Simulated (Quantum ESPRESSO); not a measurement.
# GaAs: polytypes and their gaps

Polytypes differ only in how the bilayers stack. How do gap and energy follow the share h of hexagonal layers?

Calculated with Quantum ESPRESSO 7.5, PBEsol, GBRV 1.5 ultrasoft potentials, cutoff 680 eV, Fermi–Dirac smearing 0.02 eV, k-mesh 10×10×10, no spin polarisation, no spin-orbit coupling in one row; meshes follow the cell at fixed spacing.

The series also meant to hold 0.4 (share of hexagonal layers); those runs didn't finish, missed their thresholds or give no value for this table.

| polytype | h | atoms | space group | in-plane a (Å) | gap (eV) | lowest empty level | energy above the first row (meV a formula unit) |
| --- | --- | --- | --- | --- | --- | --- | --- |
| 3C | 0 | 2 | F-43m | 4.0040 | 0.416 | at Γ | 0.0 |
| 8H | 0.25 | 16 | P6_3mc | 4.0003 | 0.417 | at Γ | 4.2 |
| 6H | 0.3333 | 12 | P6_3mc | 3.9994 | 0.419 | at Γ | 5.9 |
| 9R | 0.6667 | 6 | R3m | 3.9952 | 0.419 | at Γ | 13.3 |
| 2H | 1 | 4 | P6_3mc | 3.9910 | 0.422 | at Γ | 21.4 |

**Question.** Estimate the gap at h = 0.5, a row left out above.

The gap is fitted as a line in h, over the rows below it, so this extrapolates. Rows of larger h or with the lowest empty level of another kind are set aside; among the rest its place may still shift.

A straight line through the 3 rows: the means are 0.1944 for h and 0.4173 for the gap, Σ(Δx)² = 0.06018 and ΣΔxΔy = 0.0004722, so the slope is 0.0004722/0.06018 = 0.007846 and the intercept 0.4173 − (0.007846)(0.1944) = 0.4158.

The line gives 0.420 eV. The run itself gives 0.426 eV, so the estimate misses by 0.006 eV, more than the largest misfit of the fitted rows (0.001 eV).

With the withheld row included, the lowest energy is at h = 0, and all rows lie within 21.4 meV a formula unit; the meshes differ from cell to cell, so differences of a meV or two aren't resolved. Semilocal functionals give gaps that are too small, and the error differs from valley to valley, so the order of close valleys can be wrong too. Spin-orbit coupling, left out here, splits the valence top by 0.1 eV or more with such elements and lowers the gap.

Wall times in the study that this comes from, which may hold more runs than are used here (Quantum ESPRESSO's pw.x, PBEsol, GaAs, cutoff 680.3 eV), on shared hosts:

| run | atoms | k-mesh | hardware | wall time |
| --- | --- | --- | --- | --- |
| cell relaxation, bands at fixed density and linear response | 2 | 10×10×10 | 8 MPI ranks of Arm Neoverse V1 | 74 s |
| cell relaxation and bands at fixed density | 16 | 10×10×2 | 8 MPI ranks of Arm Neoverse V1 | 44 min |
| cell relaxation, bands at fixed density and linear response | 12 | 10×10×2 | 8 MPI ranks of Arm Neoverse V1 | 75 min |
| cell relaxation, bands at fixed density and linear response | 8 | 10×10×3 | 8 MPI ranks of Arm Neoverse V2 | 20 min |
| cell relaxation and bands at fixed density | 6 | 10×10×10 | 8 MPI ranks of Arm Neoverse V1 | 53 min |
| cell relaxation, bands at fixed density and linear response | 4 | 10×10×5 | 8 MPI ranks of Arm Neoverse V1 | 6.1 min |
